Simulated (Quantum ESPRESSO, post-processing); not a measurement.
# 1T-CdI2, 1 layer: solver and mixing choices, part 3 of 3

Aim: which eigensolver and mixing brings 1T-CdI2, 1 layer to self-consistency fastest, and whether the result stays the same.

Quantum ESPRESSO 7.5; plane-wave DFT, PBE, GBRV ultrasoft pseudopotentials.

So far. Step 8 (Self-consistent run: david, local-TF mixing, beta 0.4 …): Counted from each run's own zero (the valence top), the vacuum level differs from the first run's by -3 meV. Step 9 (SCF with pw.x: cg, local-TF mixing, beta 0.4, history 8): Counted from each run's own zero (the valence top), the vacuum level differs from the first run's by -2 meV.

### Step 10. Ground state: ppcg, local-TF mixing, beta 0.4, history 8

c8.in reads:

```
&control
  prefix = 'c8'
  outdir = './out'
  pseudo_dir = './pseudo'
  calculation = 'scf'
  tprnfor = .true.
/
&system
  ibrav = 0
  nat = 3
  ntyp = 2
  ecutwfc = 40
  ecutrho = 200
  occupations = 'smearing'
  smearing = 'fd'
  degauss = 0.004
  assume_isolated = 'esm'
  esm_bc = 'bc1'
/
&electrons
  conv_thr = 1e-07
  mixing_beta = 0.4
  electron_maxstep = 80
  mixing_mode = 'local-TF'
  diagonalization = 'ppcg'
  mixing_ndim = 8
/
ATOMIC_SPECIES
  I   126.9045  i_pbe_v1.uspp.F.UPF
  Cd  112.4140  cd_pbe_v1.uspp.F.UPF
CELL_PARAMETERS angstrom
  4.33000000000000 0.00000000000000 0.00000000000000
  -2.16500000000000 3.74988999838662 0.00000000000000
  0.00000000000000 0.00000000000000 19.42293265830206
ATOMIC_POSITIONS crystal
  I   0.666666666667 0.333333333333 -0.062372987152
  Cd  0.000000000000 0.000000000000 0.000000000000
  I   0.333333333333 0.666666666667 0.062372987152
K_POINTS automatic
  6 6 1 0 0 0
```

Command:

```
$ OMP_NUM_THREADS=1 mpirun -n 4 pw.x -nk 2 -in c8.in > c8.out
```

What it wrote:

```text
[banner, memory and clock lines left out]
Program PWSCF v.7.5 starts

          URL

 %%%%%%%%%%%%%%%%%%%%%%%%%%%%%%%%%%%%%%%%%%%%%%%%%%%%%%%%%%%%%%%%%%%%%%%%%%%%%%
     Error in routine iosys (1):
     PPCG diagonalization not supported anymore (Dec. 2024)
 %%%%%%%%%%%%%%%%%%%%%%%%%%%%%%%%%%%%%%%%%%%%%%%%%%%%%%%%%%%%%%%%%%%%%%%%%%%%%%

     stopping ...
[the rest left out]
```

Wall time 0.48 s (4 MPI ranks of Arm Neoverse V2, shared host); peak memory 0.1 GiB.

The program refused the input before any cycle.

The fault put into the input: an eigensolver that this release has dropped (electrons.diagonalization = "ppcg").

The message: “iosys (1): PPCG diagonalization not supported anymore (Dec. 2024)”. This release no longer has that solver; david, paro or rmm-davidson serve.

### Step 11. Ground state: paro, local-TF mixing, beta 0.4, history 8

c9.in, as its differences from the input of step 10:

```diff
@@ -1,3 +1,3 @@
 &control
-  prefix = 'c8'
+  prefix = 'c9'
   outdir = './out'
@@ -24,3 +24,3 @@
   mixing_mode = 'local-TF'
-  diagonalization = 'ppcg'
+  diagonalization = 'paro'
   mixing_ndim = 8
```

Command:

```
$ OMP_NUM_THREADS=1 mpirun -n 4 pw.x -nk 2 -in c9.in > c9.out
```

What it wrote:

```text
[banner, memory and clock lines left out]
Program PWSCF v.7.5 starts
[...]
Message from routine setup:
[...]
number of electrons       =        26.00
     number of Kohn-Sham states=           17
     kinetic-energy cutoff     =      40.0000  Ry
     charge density cutoff     =     200.0000  Ry
[...]
number of k points=     7  Fermi-Dirac smearing, width (Ry)=  0.0040
[...]
Dense  grid:   101817 G-vectors     FFT dimensions: (  40,  40, 180)
[...]
negative rho (up, down):  2.147E-02 0.000E+00
     Starting wfcs are   17 randomized atomic wfcs
[...]
negative rho (up, down):  2.119E-02 0.000E+00
[...]
estimated scf accuracy    <       0.03392720 Ry
[...]
negative rho (up, down):  2.207E-02 0.000E+00
[...]
estimated scf accuracy    <       0.02063178 Ry
[...]
negative rho (up, down):  2.280E-02 0.000E+00
[...]
estimated scf accuracy    <       0.00264967 Ry
[...]
negative rho (up, down):  2.451E-02 0.000E+00
[...]
estimated scf accuracy    <       0.00048613 Ry
[...]
negative rho (up, down):  2.489E-02 0.000E+00
[...]
estimated scf accuracy    <       0.00011556 Ry
[...]
negative rho (up, down):  2.449E-02 0.000E+00
[...]
estimated scf accuracy    <       0.00005474 Ry
[...]
negative rho (up, down):  2.343E-02 0.000E+00
[...]
estimated scf accuracy    <       0.00001841 Ry
[...]
negative rho (up, down):  2.247E-02 0.000E+00
[...]
estimated scf accuracy    <       0.00001245 Ry
[...]
negative rho (up, down):  2.180E-02 0.000E+00
[...]
estimated scf accuracy    <       0.00000167 Ry
[...]
negative rho (up, down):  2.157E-02 0.000E+00
[...]
estimated scf accuracy    <       0.00000120 Ry
[...]
negative rho (up, down):  2.153E-02 0.000E+00
[...]
the Fermi energy is    -4.7724 ev
!    total energy              =    -246.04220950 Ry
     estimated scf accuracy    <       0.00000004 Ry
     smearing contrib. (-TS)   =      -0.00000000 Ry
     internal energy E=F+TS    =    -246.04220950 Ry
[...]
one-electron contribution =     308.69393544 Ry
     hartree contribution      =    -147.76406216 Ry
     xc contribution           =    -136.53934541 Ry
     ewald contribution        =    -270.43273738 Ry
     convergence has been achieved in  11 iterations
     negative rho (up, down):  2.153E-02 0.000E+00
[...]
Total force =     0.182530     Total SCF correction =     0.000164
[...]
```

It took 33 s on 4 MPI ranks; peak memory 0.66 GiB.

Numbers from this step:

- Fermi energy: -4.772 eV
- valence top, on the run's zero: -6.166 eV
- conduction bottom, on the run's zero: -3.405 eV
- vacuum line at the lower end of the cell, over the valence top: 6.166 eV
- vacuum line at the upper end of the cell, over the valence top: 6.166 eV

The program's own clock; routines nest. Time by routine:

| routine | wall time (s) | calls |
| --- | --- | --- |
| PWSCF | 32.82 | 1 |
| electrons | 31.97 | 1 |
| c_bands | 26.06 | 12 |
| paro_k | 23.66 | 48 |
| h_psi | 17.95 | 1717 |
| vloc_psi | 15.41 | 1717 |
| fftw | 14.74 | 19922 |
| mix_rho | 2.23 | 12 |
| sum_band | 2.12 | 12 |
| calbec | 1.37 | 1781 |
| ffts | 1.28 | 1254 |
| h_psi:calbec | 1.26 | 1717 |
| add_vuspsi | 1.21 | 1717 |
| s_psi | 1.17 | 1717 |

Counted from each run's own zero (the valence top), the vacuum level differs from the first run's by -2 meV.

### Step 12. Self-consistent run: rmm-davidson, local-TF mixing, beta 0.4, history 8

c10.in, as its differences from the input of step 11:

```diff
@@ -1,3 +1,3 @@
 &control
-  prefix = 'c9'
+  prefix = 'c10'
   outdir = './out'
@@ -24,3 +24,3 @@
   mixing_mode = 'local-TF'
-  diagonalization = 'paro'
+  diagonalization = 'rmm-davidson'
   mixing_ndim = 8
```

Command:

```
$ OMP_NUM_THREADS=1 mpirun -n 4 pw.x -nk 2 -in c10.in > c10.out
```

What it wrote:

```text
[banner, memory and clock lines left out]
Program PWSCF v.7.5 starts
[...]
Message from routine setup:
[...]
number of electrons       =        26.00
     number of Kohn-Sham states=           17
     kinetic-energy cutoff     =      40.0000  Ry
     charge density cutoff     =     200.0000  Ry
[...]
number of k points=     7  Fermi-Dirac smearing, width (Ry)=  0.0040
[...]
Dense  grid:   101817 G-vectors     FFT dimensions: (  40,  40, 180)
[...]
negative rho (up, down):  2.147E-02 0.000E+00
     Starting wfcs are   17 randomized atomic wfcs
[...]
negative rho (up, down):  2.137E-02 0.000E+00
[...]
estimated scf accuracy    <       0.03155705 Ry
[...]
negative rho (up, down):  2.327E-02 0.000E+00
[...]
estimated scf accuracy    <       0.01987207 Ry
[...]
negative rho (up, down):  2.356E-02 0.000E+00
[...]
estimated scf accuracy    <       0.00225988 Ry
[...]
negative rho (up, down):  2.445E-02 0.000E+00
[...]
estimated scf accuracy    <       0.00046265 Ry
[...]
negative rho (up, down):  2.482E-02 0.000E+00
[...]
estimated scf accuracy    <       0.00012216 Ry
[...]
negative rho (up, down):  2.442E-02 0.000E+00
[...]
estimated scf accuracy    <       0.00004788 Ry
[...]
negative rho (up, down):  2.340E-02 0.000E+00
[...]
estimated scf accuracy    <       0.00002458 Ry
[...]
negative rho (up, down):  2.194E-02 0.000E+00
[...]
estimated scf accuracy    <       0.00000981 Ry
[...]
negative rho (up, down):  2.173E-02 0.000E+00
[...]
estimated scf accuracy    <       0.00000360 Ry
[...]
negative rho (up, down):  2.160E-02 0.000E+00
[...]
estimated scf accuracy    <       0.00000042 Ry
[...]
negative rho (up, down):  2.155E-02 0.000E+00
[...]
estimated scf accuracy    <       0.00000024 Ry
[...]
negative rho (up, down):  2.153E-02 0.000E+00
[...]
the Fermi energy is    -4.7025 ev
!    total energy              =    -246.04220945 Ry
     estimated scf accuracy    <       0.00000007 Ry
     smearing contrib. (-TS)   =      -0.00000000 Ry
     internal energy E=F+TS    =    -246.04220945 Ry
[...]
one-electron contribution =     308.69484466 Ry
     hartree contribution      =    -147.76485655 Ry
     xc contribution           =    -136.53946018 Ry
     ewald contribution        =    -270.43273738 Ry
     convergence has been achieved in  12 iterations
     negative rho (up, down):  2.153E-02 0.000E+00
[...]
Total force =     0.182543     Total SCF correction =     0.000372
[...]
```

It took 17 s on 4 MPI ranks; peak memory 0.44 GiB.

This step gave:

* Fermi energy: -4.702 eV
* valence top, on the run's zero: -6.167 eV
* conduction bottom, on the run's zero: -3.406 eV
* vacuum line at the lower end of the cell, over the valence top: 6.167 eV
* vacuum line at the upper end of the cell, over the valence top: 6.167 eV

The program's own clock; routines nest. Time by routine:

| routine | wall time (s) | calls |
| --- | --- | --- |
| PWSCF | 16.09 | 1 |
| electrons | 15.21 | 1 |
| c_bands | 8.17 | 13 |
| h_psi | 6.03 | 369 |
| fftw | 5.45 | 7022 |
| vloc_psi | 5.24 | 369 |
| mix_rho | 2.8 | 13 |
| crmmdiagg | 2.53 | 32 |
| sum_band | 2.43 | 13 |
| ffts | 1.54 | 1379 |
| wfcrot | 1.37 | 36 |
| newd | 1.26 | 13 |
| v_of_rho | 0.62 | 13 |
| calbec | 0.52 | 437 |

Counted from each run's own zero (the valence top), the vacuum level differs from the first run's by -1 meV.

### Step 13. The series side by side

All levels:

| level | vacuum level over the valence top (eV) | its change from the first (meV) | energy from the first (meV an atom) | SCF iterations | wall time (s) | peak memory (GiB) | CPU time (s) |
| --- | --- | --- | --- | --- | --- | --- | --- |
| david, local-TF mixing, beta 0.4, history 8 | 6.169 | 0 | 0 | 12 | 17.64 | 0.66 | 69.32 |
| david, plain mixing, beta 0.4, history 8 | 6.168 | -0.5717 | 3.17e-4 | 10 | 15.18 | 0.39 | 60.26 |
| david, plain mixing, beta 0.7, history 8 | 6.168 | -0.6917 | 0 | 12 | 17.02 | 0.39 | 67.74 |
| david, TF mixing, beta 0.4, history 8 | 6.167 | -2.082 | -1.81e-4 | 21 | 22.37 | 0.54 | 88.9 |
| david, local-TF mixing, beta 0.7, history 8 | 6.167 | -1.438 | 0 | 10 | 15.75 | 0.42 | 62.72 |
| david, local-TF mixing, beta 0.2, history 8 | 6.168 | -0.8867 | -1.36e-4 | 22 | 28.57 | 0.67 | 113.9 |
| david, local-TF mixing, beta 0.4, history 4 | 6.166 | -2.522 | -1.36e-4 | 14 | 21.23 | 0.56 | 84.36 |
| cg, local-TF mixing, beta 0.4, history 8 | 6.167 | -1.702 | -2.72e-4 | 12 | 17.8 | 0.67 | 70.87 |
| paro, local-TF mixing, beta 0.4, history 8 | 6.166 | -2.402 | -2.27e-4 | 11 | 33.34 | 0.66 | 133 |
| rmm-davidson, local-TF mixing, beta 0.4, history 8 | 6.167 | -1.335 | 0 | 12 | 16.61 | 0.44 | 65.82 |

### Step 14. Results

| Item | Value |
| --- | --- |
| fastest | david, plain mixing, beta 0.4, history 8: 15 s, 10 iterations |
| slowest that converged | paro, local-TF mixing, beta 0.4, history 8: 33 s, 11 iterations |
| fewest iterations | david, plain mixing, beta 0.4, history 8: 10 |
| largest change of the vacuum level | 3 meV |

**Reading.** The fastest choice is david, plain mixing, beta 0.4, history 8: 15 s, 10 iterations. The converged runs took 10 to 22 iterations and agree within 3 meV in the vacuum level; counts also move with the parallel layout and the random start, so differences of a few iterations rank nothing. Refused or stopped by an error: ppcg, local-TF mixing, beta 0.4, history 8. The times come from a shared host and are rough. Peak memory is sampled during the run and can miss the peak. The geometry is as built, not relaxed.

[Logs are printed without paths, hosts, clocks, repeated set-up lines and the standing remarks that a program may print on its own settings, such as how far it seeks lower states.]

[Hosts, paths, dates, database ids (printed as entryN), source tags and the programs' standing remarks are cut or masked in the printed files.]

[Maps of the electrostatic potential energy from the unnamed code leave out the sawtooth potential of an applied field or a dipole correction, so their vacuum need not be flat; planar profiles and work functions include it.]
